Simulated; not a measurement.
# HfSi (model cell, started as rocksalt type): phonon inputs changed, part 2 of 2

Wanted: the effect of changed and faulty phonon settings on HfSi (model cell, started as rocksalt type).

DFT PBE, scalar-relativistic, plane waves, PAW.

So far, highest frequency on the path or at a solved wavevector (cm⁻¹): step 2 (response at finite wavevector) 354.

The structure was built from a prototype and need not be the compound's stable phase.

### Step 4. Test: a typed displacement of 0.08 Å

The change under test: a typed displacement of 0.08 Å. A short step drowns in force noise and a long one picks up anharmonic terms. Against the base run the input also has finite displacements, to which this key belongs, in place of linear response, in a 2×2×2 supercell.

input.yaml reads:

```yaml
crystal:
  lattice:
    - [0.0, 2.677801135, 2.677801135]
    - [2.677801135, 0.0, 2.677801135]
    - [2.677801135, 2.677801135, 0.0]
  atoms:
    - { symbol: Hf, position: [0.0, 0.0, 0.0] }
    - { symbol: Si, position: [0.5, 0.5, 0.5] }
kpoints:
  mp_grid: { grid: [12, 12, 12] }
hamiltonian:
  xc: pbe
scf:
  occupations: { method: methfessel_paxton, width: 0.15 }
output:
  eigenvalues: true
phonons:
  method: fd
  supercell: [2, 2, 2]
  temperatures: { t_max: 1000, t_step: 50 }
  qpath:
    path:
      - [[0.0, 0.0, 0.0], [0.5, 0.0, 0.5], [0.625, 0.25, 0.625]]
      - [[0.375, 0.375, 0.75], [0.0, 0.0, 0.0], [0.5, 0.5, 0.5], [0.5, 0.25, 0.75], [0.5, 0.0, 0.5]]
    npoints: 10
  amplitude: 0.08
```

The run is started by

```bash
> dft run input.yaml --threads 4 --pin off --max-ram 7168MiB --backend cpu --events-out ev --progress --plain --runs-dir out
```

Numbers of over 12 decimals in the logs are rounded to 6 here.

Output:

```text
[...]
Crystal: 16 atoms, lattice volume = 307.224 Å³
Basis set: ecut = 420 eV, 5985 PW (Γ), exchange–correlation on 108×108×108 points (8 copies of the dense FFT grid, shifted against one another)
Bands: 143, of which v1, the nominal top of the filled ones, is band 120 counted from 1 (119 counted from 0)
Symmetry: 384 space group operations
k-points: 16 of 216
[...]
SCF iter   1: F=—  HF=-130866.342604 eV  |F-HF|=—  |Δ(HF+E_count)|=         —  Δρ=1.66e-7  dr2=2.82e-11  ethr=4.17e-12  ⟨swp⟩=3.0  Hψ=5796  notcnv=0
[...]
SCF iter   2: F=-130866.342604 eV  HF=-130866.342604 eV  |F-HF|=7.28e-11  |Δ(HF+E_count)|=  7.28e-11  S|Δr|=    0.00e0  Δρ=1.05e-7  dr2=1.16e-11  ethr=1.00e-12  ⟨swp⟩=3.9  Hψ=6602  notcnv=0
SCF 1 converged in 2 iterations: F = -130866.342604 eV  dr2 = 1.16e-11
[...]
Crystal: 2 atoms, lattice volume = 38.403 Å³
Basis set: ecut = 420 eV, 749 PW (Γ), exchange–correlation on 54×54×54 points (8 copies of the dense FFT grid, shifted against one another)
Bands: 19, of which v1, the nominal top of the filled ones, is band 15 counted from 1 (14 counted from 0)
Symmetry: 48 space group operations
k-points: 72 of 1728
[...]
SCF iter   2: F=-16358.292825 eV  HF=-16358.292825 eV  |F-HF|=7.28e-12  |Δ(HF+E_count)|=   3.13e-6  S|Δr|=    0.00e0  Δρ=1.09e-7  dr2=3.11e-12  ethr=1.00e-12  ⟨swp⟩=5.9  Hψ=5438  notcnv=0
SCF 2 converged in 2 iterations: F = -16358.292825 eV  dr2 = 3.11e-12
[...]
Symmetry: 8 space group operations
k-points: 30 of 216 (time reversal used)
[...]
SCF iter  11: F=-130866.308503 eV  HF=-130866.308503 eV  |F-HF|=1.16e-10  |Δ(HF+E_count)|=  4.95e-10  S|Δr|=    0.00e0  Δρ=1.16e-7  dr2=9.24e-11  ethr=1.00e-12  ⟨swp⟩=3.9  Hψ=19692  notcnv=0
SCF 3 converged in 11 iterations: F = -130866.308503 eV  dr2 = 9.24e-11
[...]
SCF iter  12: F=-130866.308291 eV  HF=-130866.308291 eV  |F-HF|=8.73e-11  |Δ(HF+E_count)|=  1.46e-11  S|Δr|=    0.00e0  Δρ=8.21e-8  dr2=2.18e-11  ethr=1.00e-12  ⟨swp⟩=5.3  Hψ=16261  notcnv=0
SCF 4 converged in 12 iterations: F = -130866.308291 eV  dr2 = 2.18e-11
[...]
the harmonic batch is solved at displacements of 0.04 Å and a dr2 threshold of 1.0e-9 eV too, to whose constants those of the typed 0.08 Å and 1.0e-9 eV are held (scf.occupations.method, Limitations)
SCF iter   1: F=—  HF=-130866.342604 eV  |F-HF|=—  |Δ(HF+E_count)|=         —  Δρ=1.66e-7  dr2=2.82e-11  ethr=4.17e-12  ⟨swp⟩=3.0  Hψ=5796  notcnv=0
SCF iter   2: F=-130866.342604 eV  HF=-130866.342604 eV  |F-HF|=7.28e-11  |Δ(HF+E_count)|=  7.28e-11  S|Δr|=    0.00e0  Δρ=1.05e-7  dr2=1.16e-11  ethr=1.00e-12  ⟨swp⟩=3.9  Hψ=6602  notcnv=0
SCF 5 converged in 2 iterations: F = -130866.342604 eV  dr2 = 1.16e-11
[...]
SCF iter  11: F=-130866.334120 eV  HF=-130866.334120 eV  |F-HF|=0.00e0  |Δ(HF+E_count)|=  5.82e-11  S|Δr|=    0.00e0  Δρ=4.81e-8  dr2=1.35e-11  ethr=1.00e-12  ⟨swp⟩=4.7  Hψ=16126  notcnv=0
SCF 6 converged in 11 iterations: F = -130866.334120 eV  dr2 = 1.35e-11
[...]
SCF iter  10: F=-130866.334066 eV  HF=-130866.334066 eV  |F-HF|=8.73e-11  |Δ(HF+E_count)|=  1.16e-10  S|Δr|=    0.00e0  Δρ=1.46e-7  dr2=9.16e-11  ethr=1.00e-12  ⟨swp⟩=3.8  Hψ=19997  notcnv=0
SCF 7 converged in 10 iterations: F = -130866.334066 eV  dr2 = 9.16e-11
WARN: the harmonic batch is taken at displacements of 0.04 Å and a dr2 threshold of 1.0e-9 eV from here on, in place of the typed 0.08 Å and 1.0e-9 eV, a step that its levels, its solves or its constants may not bear out (scf.occupations.method, Limitations); of what is allowed (1 % of a squared frequency or a pattern's product, and what the solves leave) the two part by 1.29
[...]
SCF iter   1: F=—  HF=-130866.342604 eV  |F-HF|=—  |Δ(HF+E_count)|=         —  Δρ=1.66e-7  dr2=2.82e-11  ethr=4.17e-12  ⟨swp⟩=3.0  Hψ=5796  notcnv=0
SCF iter   2: F=-130866.342604 eV  HF=-130866.342604 eV  |F-HF|=7.28e-11  |Δ(HF+E_count)|=  7.28e-11  S|Δr|=    0.00e0  Δρ=1.05e-7  dr2=1.16e-11  ethr=1.00e-12  ⟨swp⟩=3.9  Hψ=6602  notcnv=0
SCF 8 converged in 2 iterations: F = -130866.342604 eV  dr2 = 1.16e-11
[...]
SCF iter  10: F=-130866.340485 eV  HF=-130866.340485 eV  |F-HF|=2.91e-11  |Δ(HF+E_count)|=  2.04e-10  S|Δr|=    0.00e0  Δρ=6.14e-8  dr2=1.64e-11  ethr=1.00e-12  ⟨swp⟩=5.0  Hψ=16747  notcnv=0
SCF 9 converged in 10 iterations: F = -130866.340485 eV  dr2 = 1.64e-11
[...]
SCF iter  10: F=-130866.340472 eV  HF=-130866.340472 eV  |F-HF|=4.37e-11  |Δ(HF+E_count)|=  7.28e-11  S|Δr|=    0.00e0  Δρ=7.69e-8  dr2=2.38e-11  ethr=1.00e-12  ⟨swp⟩=3.8  Hψ=19469  notcnv=0
SCF 10 converged in 10 iterations: F = -130866.340472 eV  dr2 = 2.38e-11
the harmonic batch is taken at displacements of 0.02 Å and a dr2 threshold of 1.0e-9 eV from here on, in place of 0.04 Å and 1.0e-9 eV, a step that its levels, its solves or its constants may not bear out (scf.occupations.method, Limitations); of what is allowed (1 % of a squared frequency or a pattern's product, and what the solves leave) the two part by 0.32
SCF converged after 2 iterations
[...]
Free energy (F): -130866.342604 eV
[...]
Internal energy: -130866.341517 eV  (E = F + TS)
E sigma→0 (E₀):  -130866.342332 eV
Entropy (-TS):   -0.001087 eV (-0.068 meV/atom)
Fermi energy:    15.020493 eV
[...]
--- Band table (eV; the first three rows and the last of 16) ---
  k-point 0: bands = [... 116 lower, 15.2025, 15.2025, 15.2025, 15.2025, 15.2093, 15.2093, 15.2093, 15.9357, ... 19 higher]
  k-point 1: bands = [... 116 lower, 14.8702, 14.8702, 15.0765, 15.0765, 15.0765, 15.1159, 15.1159, 15.6193, ... 19 higher]
  k-point 2: bands = [... 116 lower, 14.2695, 14.2695, 14.4656, 14.4656, 15.2801, 15.2801, 15.2801, 15.8351, ... 19 higher]
  k-point 15: bands = [... 116 lower, 13.5291, 13.5291, 14.2320, 14.2320, 15.4130, 15.4130, 16.2788, 16.2788, ... 19 higher]
[...]
ASR residual: 6.220e-4 → 0.000e0 eV/Å²; symmetrization residual: 3.787e-4 eV/Å²
  largest component of a force at the reference: 2.5e-28 eV/Å
  ASR residual per site (eV/Å²): 5.64e-4 6.22e-4
  Γ frequencies (cm⁻¹): 0.00 0.00 0.00 335.03 335.03 335.03
[...]
```

Wall time 6.4 min (4 threads of Arm Neoverse V1, shared host); peak memory 2 GiB.

Numbers from this step:

| Property | Result |
| --- | --- |
| sum-rule residual before enforcement | 6.22e-4 eV/Å² |
| highest frequency on the path or at a solved wavevector | 353.6 cm⁻¹ |
| mean frequency | 215.4 cm⁻¹ |
| logarithmic mean frequency | 180.1 cm⁻¹ |
| highest optical mode at the zone centre (no LO-TO term) | 335.0 cm⁻¹ |
| lowest optical zone-centre mode | 335.0 cm⁻¹ |
| zero-point energy per atom | 40.06 meV |
| vibrational entropy at 300 K | 29.95 J/(mol atoms K) |

Patterns of degenerate modes are one choice out of their space. The modes at Γ (shares of kinetic energy by element, %):

| mode | frequency (cm⁻¹) | symmetry | Hf % | Si % |
| --- | --- | --- | --- | --- |
| 1 | 0.0 | acoustic | 86 | 14 |
| 2 | 0.0 | acoustic | 86 | 14 |
| 3 | 0.0 | acoustic | 86 | 14 |
| 4 | 335.0 | T1u | 14 | 86 |
| 5 | 335.0 | T1u | 14 | 86 |
| 6 | 335.0 | T1u | 14 | 86 |

With finite displacements and a typed displacement of 0.08 Å in place of linear response, the modes at Γ move by up to 0.1 cm⁻¹. The program judged the typed step too long and went on with 0.02 Å, as its log says.

### Step 5. Test: Anderson mixing at beta 1.5

The change under test: Anderson mixing at beta 1.5. Strong mixing can keep the SCF from settling. Against the base run the input also has no q mesh and a cap on SCF iterations.

input.yaml, the sections that differ from step 4:

```yaml
scf:
  occupations: { method: methfessel_paxton, width: 0.15 }
  max_iter: 80
  mixing: { algorithm: anderson, beta: 1.5, ndim: 1, preconditioner: none }
phonons:
  method: dfpt
# crystal, kpoints, hamiltonian, output: as in step 4
```

Output:

```text
Error: invalid value for `scf.mixing.beta`: must be finite and in (0, 1]; got 1.5
```

Wall time 0.01 s (4 threads); peak memory 0.19 GiB.

The program refused the input before any cycle.

The program's message: “Error: invalid value for `scf.mixing.beta`: must be finite and in (0, 1]; got 1.5”

The fault put into the input: mixing far too strong.

### Step 6. What came out

| Item | Value |
| --- | --- |
| highest optical mode at the zone centre (no LO-TO term), base | 335 cm⁻¹ |
| lowest optical zone-centre mode, base | 335 cm⁻¹ |
| highest optical mode at the zone centre (no LO-TO term), a typed displacement of 0.01 Å | 335 cm⁻¹ |
| lowest optical zone-centre mode, a typed displacement of 0.01 Å | 335 cm⁻¹ |
| highest optical mode at the zone centre (no LO-TO term), a typed displacement of 0.08 Å | 335 cm⁻¹ |
| lowest optical zone-centre mode, a typed displacement of 0.08 Å | 335 cm⁻¹ |

**Reading.** With finite displacements and a typed displacement of 0.01 Å in place of linear response, the modes at Γ move by less than 0.1 cm⁻¹. With finite displacements and a typed displacement of 0.08 Å in place of linear response, the modes at Γ move by up to 0.1 cm⁻¹. The program judged the typed step too long and went on with 0.02 Å, as its log says. With Anderson mixing at beta 1.5 the run was refused at the start: mixing far too strong. With no gap, or one that is small against the smearing, the frequencies hang on the k mesh and the smearing, most of all near Kohn anomalies. Spin-orbit coupling is left out, which can matter for the heavy elements here. The starting cell was built on a prototype and not taken from a measurement, so the phase need not exist. These are harmonic frequencies at zero temperature: anharmonic shifts, linewidths and thermal expansion are left out.

[Logs are printed without paths, hosts, clocks, repeated set-up lines and the standing remarks that a program may print on its own settings, such as how far it seeks lower states.]

[Hosts, paths, dates, database ids (printed as entryN), source tags and the programs' standing remarks are cut or masked in the printed files.]
